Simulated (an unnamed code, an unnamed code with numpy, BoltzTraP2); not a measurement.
# Strain and the band edges of LiBiSe2 (invented, alpha-NaFeO2 type), part 2 of 2

What does a small strain do to the gap and valleys of LiBiSe2 (invented, alpha-NaFeO2 type)? The cell was relaxed beforehand at this level; its volume lies 4.8 % under that of the starting entry.

unnamed code; DFT LDA, scalar-relativistic, plane waves, PAW.

So far. Step 5 (Strained cell: uniform, -0.5 %): The pressure is 0.69 GPa.

## (8) Strained cell: along z, +0.5 %

A stretch along z gives the potentials and stresses for that axis.

The cell differs from the one that the last finished run ended in (a 6.811 → 6.844 Å, b 6.811 → 6.844 Å, c 6.814 → 6.844 Å).

The input, input.yaml:

```yaml
crystal:
  lattice:
    - [2.0203456962, 1.1664471315, 6.4338484536]
    - [-2.0203456962, 1.1664471315, 6.4338484536]
    - [0.0, -2.3328942631, 6.4338484536]
  atoms:
    - { symbol: Li, position: [1.0, 0.0, 0.0] }
    - { symbol: Bi, position: [0.5, 0.5, 0.5] }
    - { symbol: Se, position: [0.2571222351, 0.2571222351, 0.2571222351] }
    - { symbol: Se, position: [0.7428777649, 0.7428777649, 0.7428777649] }
kpoints:
  mp_grid: { grid: [6, 6, 6] }
hamiltonian:
  xc: lda
scf:
  occupations: { method: gaussian, width: 0.01 }
  n_extra_bands: 7
output:
  forces: true
  stress: true
  eigenvalues: true
  eigenstates:
    kpoints:
      - [0.5, 0.5, 0.5]
      - [0.0, 0.5, 0.5]
      - [0.5, 0.0, 0.5]
      - [0.5, 0.5, 0.0]
      - [-0.026183712, -0.21207955, -0.21207955]
      - [-0.21207955, -0.026183712, -0.21207955]
      - [-0.21207955, -0.21207955, -0.026183712]
      - [0.5, 0.5, 0.5]
  write_potential: true
  volumetric_format: npy
relax:
  adjacent_minimum: "off"
  f_tol: 0.002
  max_steps: 30
```

On the command line:

```sh
> dft run input.yaml --threads 2 --pin off --max-ram 5120MiB --backend cpu --events-out ev --progress --plain --runs-dir out
```

Numbers of over 12 decimals in the logs are rounded to 6 here.

Log:

```text
[...]
Crystal: 4 atoms, lattice volume = 90.973 Å³
Basis set: ecut = 420 eV, 1761 PW (Γ), FFT grids on a1−a2, a2, −a2+a3
Bands: 32, of which v1, the nominal top of the filled ones, is band 25 counted from 1 (24 counted from 0)
Symmetry: 12 space group operations
[...]
k-points: 32 of 216
[...]
--- Relaxed structure (3 steps of the walk, 2 accepted, 0 SCFs on fresh bases) ---
  F+E_penalty+E_count = -23056.95137787 eV   max|allowed force component| = 1.773e-4 eV/Å
  atoms:
    - { symbol: Li, position: [1.0, 0.0, 5.551115123125783e-17] }
    - { symbol: Bi, position: [0.500000, 0.500000, 0.5] }
    - { symbol: Se, position: [0.256930, 0.256930, 0.256930] }
    - { symbol: Se, position: [0.743070, 0.743070, 0.743070] }
[key lines of the parts left out:]
SCF converged after 6 iterations
Free energy (F): -23056.951378 eV
Fermi energy:    8.843999 eV
P = ⅓ Tr σ = -0.2239 GPa (-2.239 kbar)
```

Elapsed: 3.1 s, on 2 threads of AMD EPYC 9R45, shared host; peak memory 0.48 GiB.

From the run's Fermi level; bands 1 to 25 are filled. Levels at the listed points:

```
     k1       k2       k3  band 23 (eV)  band 24 (eV)  band 25 (eV)  band 26 (eV)  band 27 (eV)  band 28 (eV)
    0.5      0.5      0.5        -1.373        -1.373       -0.4161        0.4161         1.752         1.752
      0      0.5      0.5        -2.881        -1.472        -1.431         0.791         1.844         2.272
    0.5        0      0.5        -2.881        -1.472        -1.431         0.791         1.844         2.272
    0.5      0.5        0        -2.881        -1.472        -1.431         0.791         1.844         2.272
-0.0262  -0.2121  -0.2121         -1.53        -1.524        -1.006        0.8371         2.192         2.354
-0.2121  -0.0262  -0.2121         -1.53        -1.524        -1.006        0.8371         2.192         2.354
-0.2121  -0.2121  -0.0262         -1.53        -1.524        -1.006        0.8371         2.192         2.354
    0.5      0.5      0.5        -1.373        -1.373       -0.4161        0.4161         1.752         1.752
```

## (9) Strained cell: along z, -0.5 %

The same strain reversed: the difference of the two runs gives the linear term.

The cell differs from the one that the last finished run ended in (a 6.844 → 6.784 Å, b 6.844 → 6.784 Å, c 6.844 → 6.784 Å, α 34.3 → 34.7°, β 34.3 → 34.7°, γ 34.3 → 34.7°).

Edit input.yaml of step 8 so:

```diff
@@ -2,5 +2,5 @@
   lattice:
-    - [2.0203456962, 1.1664471315, 6.4338484536]
-    - [-2.0203456962, 1.1664471315, 6.4338484536]
-    - [0.0, -2.3328942631, 6.4338484536]
+    - [2.0203456962, 1.1664471315, 6.369830061]
+    - [-2.0203456962, 1.1664471315, 6.369830061]
+    - [0.0, -2.3328942631, 6.369830061]
   atoms:
```

Log:

```text
[...]
Crystal: 4 atoms, lattice volume = 90.068 Å³
Basis set: ecut = 420 eV, 1761 PW (Γ), FFT grids on a1−a2, a2, −a2+a3
Bands: 32, of which v1, the nominal top of the filled ones, is band 25 counted from 1 (24 counted from 0)
Symmetry: 12 space group operations
[...]
k-points: 32 of 216
[...]
--- Relaxed structure (3 steps of the walk, 2 accepted, 0 SCFs on fresh bases) ---
  F+E_penalty+E_count = -23056.95184849 eV   max|allowed force component| = 9.176e-4 eV/Å
  atoms:
    - { symbol: Li, position: [1.0, 0.0, 0.0] }
    - { symbol: Bi, position: [0.500000, 0.500000, 0.5] }
    - { symbol: Se, position: [0.257529, 0.257529, 0.257529] }
    - { symbol: Se, position: [0.742471, 0.742471, 0.742471] }
[key lines of the parts left out:]
SCF converged after 6 iterations
Free energy (F): -23056.951848 eV
Fermi energy:    8.996724 eV
P = ⅓ Tr σ = 0.1803 GPa (1.803 kbar)
```

Run time: 3.1 s. Hardware: 2 threads; peak memory 0.49 GiB; 5.8 s of CPU time.

From the run's Fermi level; bands 1 to 25 are filled. Levels at the listed points:

```csv
k1,k2,k3,band 23 (eV),band 24 (eV),band 25 (eV),band 26 (eV),band 27 (eV),band 28 (eV)
0.5,0.5,0.5,-1.413,-1.413,-0.3891,0.3891,1.726,1.726
0,0.5,0.5,-2.93,-1.488,-1.416,0.7766,1.806,2.298
0.5,0,0.5,-2.93,-1.488,-1.416,0.7766,1.806,2.298
0.5,0.5,0,-2.93,-1.488,-1.416,0.7766,1.806,2.298
-0.0262,-0.2121,-0.2121,-1.565,-1.522,-1.018,0.8203,2.169,2.333
-0.2121,-0.0262,-0.2121,-1.565,-1.522,-1.018,0.8203,2.169,2.333
-0.2121,-0.2121,-0.0262,-1.565,-1.522,-1.018,0.8203,2.169,2.333
0.5,0.5,0.5,-1.413,-1.413,-0.3891,0.3891,1.726,1.726
```

## (10) Deformation potentials

Levels of different cells share no zero. Differences between bands need none; single edges are taken against a deep semicore band.

This step: DFT LDA, scalar-relativistic, plane waves, PAW (unnamed code with numpy post-processing).

Numbers from this step:

```yaml
modulus_for_uniform_scaling_voigt: 46.1 GPa
conduction_volume_potential: -4.157 eV, from the deepest semicore band
valence_volume_potential: -5.299 eV, from the deepest semicore band
longitudinal_constants: 89.2, 89.2, 66.3 GPa, along x, y and z of the run's Cartesian frame, ions relaxed
effective_acoustic_potentials: 4.49, 5.31 eV, electrons and holes, as the scattering model takes them: the volume part, with a shear part where a uniaxial potential or b and d were obtained; below cubic symmetry the r.m.s. over the strain directions that were run, each counted once
bulk_modulus: 45.1 GPa
volume_deformation_potential_of_the_gap: 1.142 eV, dE_gap/dlnV
pressure_coefficient_of_the_gap: -41.4 meV/GPa
```

Central differences at +-0.005; hydro per unit volume strain; mean over a degenerate set; potential at the nuclei: smooth potential under a Gaussian of 0.2 Å, mean over atoms; neither reference gives absolute potentials. Deformation, by row:

```
strain        band             point  kx (Å⁻¹)  ky (Å⁻¹)  kz (Å⁻¹)  dE/d(strain), from the electrostatic potential at the nuclei (eV)  the same from the deepest semicore band (eV)  lowest branch less the mean (eV)  highest branch less the mean (eV)
 hydro  conduction                 T         0         0    -0.491                                                                  -                                        -4.157                                 -                                  -
 hydro  conduction                 F     0.777     0.449    -0.327                                                                  -                                         -0.14                                 -                                  -
 hydro  conduction  (0.03,0.21,0.21)     0.289     0.167    -0.147                                                                  -                                        -2.969                                 -                                  -
 hydro     valence                 T         0         0    -0.491                                                                  -                                        -5.299                                 -                                  -
    xx  conduction                 T         0         0    -0.491                                                                  -                                        -6.353                                 -                                  -
    xx  conduction                 F     0.777     0.449    -0.327                                                                  -                                         2.761                                 -                                  -
    xx  conduction                 F         0    -0.898    -0.327                                                                  -                                        -4.412                                 -                                  -
    xx  conduction  (0.03,0.21,0.21)     0.289     0.167    -0.147                                                                  -                                        -2.342                                 -                                  -
    xx  conduction  (0.03,0.21,0.21)         0    -0.334    -0.147                                                                  -                                         -7.41                                 -                                  -
    xx     valence                 T         0         0    -0.491                                                                  -                                        -5.397                                 -                                  -
    zz  conduction                 T         0         0    -0.491                                                                  -                                         0.198                                 -                                  -
    zz  conduction                 F     0.777     0.449    -0.327                                                                  -                                        -1.068                                 -                                  -
    zz  conduction  (0.03,0.21,0.21)     0.289     0.167    -0.147                                                                  -                                        -0.835                                 -                                  -
    zz     valence                 T         0         0    -0.491                                                                  -                                        -5.213                                 -                                  -
```

One per cent more volume, by uniform scaling, moves the gap of 0.81 eV by +11 meV.

## (11) What came out

| Property | Result |
| --- | --- |
| modulus for uniform scaling (Voigt) | 46.1 GPa |
| conduction volume potential | -4.157 eV, from the deepest semicore band |
| valence volume potential | -5.299 eV, from the deepest semicore band |
| longitudinal constants | 89.2, 89.2, 66.3 GPa, along x, y and z of the run's Cartesian frame, ions relaxed |
| effective acoustic potentials | 4.49, 5.31 eV, electrons and holes, as the scattering model takes them: the volume part, with a shear part where a uniaxial potential or b and d were obtained; below cubic symmetry the r.m.s. over the strain directions that were run, each counted once |
| bulk modulus | 45.1 GPa |
| volume deformation potential of the gap | 1.142 eV, dE_gap/dlnV |
| pressure coefficient of the gap | -41.4 meV/GPa |

**Reading.** The gap changes by 1.14 eV per unit of uniform volume strain, and by -41 meV per GPa of hydrostatic pressure. Uniform shrinking of the cell narrows the gap. Pressure strains the axes unevenly, so the pressure coefficient follows from the strain along each axis and is not the volume potential over the bulk modulus. Differences between bands need no reference. Shifts of a single edge depend on the reference, and the one used here is not absolute. Spin–orbit coupling is left out, which can shift and split bands of the heavier elements. The structure was built on a prototype and is not known to exist; its stability against other structures was not tested. Below cubic symmetry pressure strains the axes unequally, so the pressure coefficient is built from the potentials along the axes and differs from −a/B.

[Launcher and loader lines and one remark on files are left out of these logs.]

[Logs are printed without paths, hosts, clocks, repeated set-up lines and the standing remarks that a program may print on its own settings, such as how far it seeks lower states.]

[Hosts, paths, dates, database ids (printed as entryN), source tags and the programs' standing remarks are cut or masked in the printed files.]
